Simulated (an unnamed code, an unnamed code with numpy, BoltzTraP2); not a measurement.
## Ag3TeF (invented, antiperovskite type): Seebeck coefficient, 600 K against p-type doping, fitted and tested on a withheld row

System: Ag3TeF (invented, antiperovskite type), 1 F, 1 Te and 3 Ag in the cell, space group Pm-3m. Cell as run: a = 5.154, b = 5.154, c = 5.154 Å, angles 90.0, 90.0, 90.0°, 5 atoms. From the study “Band extrema and thermoelectric coefficients of Ag3TeF (invented, antiperovskite type)”.

Method: DFT PBEsol, scalar-relativistic, plane waves, PAW (unnamed code). Settings shared by all rows: cutoff 420 eV. Semilocal functionals usually give gaps that are too small, and light masses that are too light along with them. Spin–orbit coupling is left out, which can shift and split bands of the heavier elements. The structure was built on a prototype and is not known to exist; its stability against other structures was not tested.

Boltzmann transport in rigid bands with a constant relaxation time, without phonon drag. Mean of the diagonal.

Computed values, one withheld:

```
p-type doping (cm⁻³)  Seebeck coefficient, 600 K (μV/K)
            1.000e17                             1090.6
            1.000e18                              892.3
            3.000e18                              797.6
            1.000e19                                  ?
            3.000e19                              599.2
            1.000e20                              495.4
            3.000e20                              400.7
            1.000e21                              296.6
```

Q: Choose a law, fit it, and give the withheld Seebeck coefficient, 600 K (p-type doping = 1.000e19 cm⁻³).

**Law.** For a non-degenerate semiconductor the Seebeck coefficient moves by (k/e) ln 10 = 198 μV/K for each decade of carriers, a straight line in log10 n. Only rows with |S| over 200 μV/K (a picked bound, near the onset of degeneracy) and past any maximum of |S| are used. In symbols, S = c0 + c1 log10 n, with Seebeck coefficient, 600 K in μV/K.

**Fit.** Least squares on 7 rows: the means are 19.2044 for log10 n and 653.2 for the value; the sums about the means are Sxx = 12.39 and Sxy = -2459.12. So c1 = Sxy/Sxx = -198.476 and c0 = 653.2 − c1 × 19.2044 = 4464.81.

| p-type doping (cm⁻³) | log10 n | computed | fit | computed − fit |
| --- | --- | --- | --- | --- |
| 1.000e17 | 17 | 1090.6 | 1090.72 | -0.12 |
| 1.000e18 | 18 | 892.3 | 892.24 | 0.06 |
| 3.000e18 | 18.477 | 797.6 | 797.57 | 0.03 |
| 3.000e19 | 19.477 | 599.2 | 599.09 | 0.11 |
| 1.000e20 | 20 | 495.4 | 495.29 | 0.11 |
| 3.000e20 | 20.477 | 400.7 | 400.62 | 0.08 |
| 1.000e21 | 21 | 296.6 | 296.81 | -0.21 |

The slope is -198 μV/K a decade, 100 % of the non-degenerate 198.

**Prediction.** At p-type doping = 1.000e19 cm⁻³, log10 n = 19, so the law predicts 693.77 μV/K. The computed value is 693.9 μV/K, 0.13 above the prediction (under 0.1 % of it). The row lies between fitted rows, so this is an interpolation. The miss is about equal to the rms residual of the fit, 0.12.

Wall times in the study that this comes from, which may hold more runs than are used here (unnamed code, PBEsol, Ag3TeF, 5 atoms, cutoff 420 eV), all on 4 threads of AMD EPYC 9R45 (Zen 5), shared host:

| run | k-mesh | dense mesh | runs | wall time |
| --- | --- | --- | --- | --- |
| SCF | 4×4×4 | – | 1 | 1.5 s |
| cell relaxation | 6×6×6 | – | 4 | 1.5 to 14 s each |
| SCF, dense-mesh levels and bands, from a saved state | 6×6×6 | 10×10×10 | 1 | 2.2 s |
| SCF and states at listed k-points, from a saved state | 6×6×6 | – | 3 | 0.97 to 4.2 s each |

[Launcher and loader lines and one remark on files are left out of these logs.]

[Logs are printed without paths, hosts, clocks, repeated set-up lines and the standing remarks that a program may print on its own settings, such as how far it seeks lower states.]

[Hosts, paths, dates, database ids (printed as entryN), source tags and the programs' standing remarks are cut or masked in the printed files.]
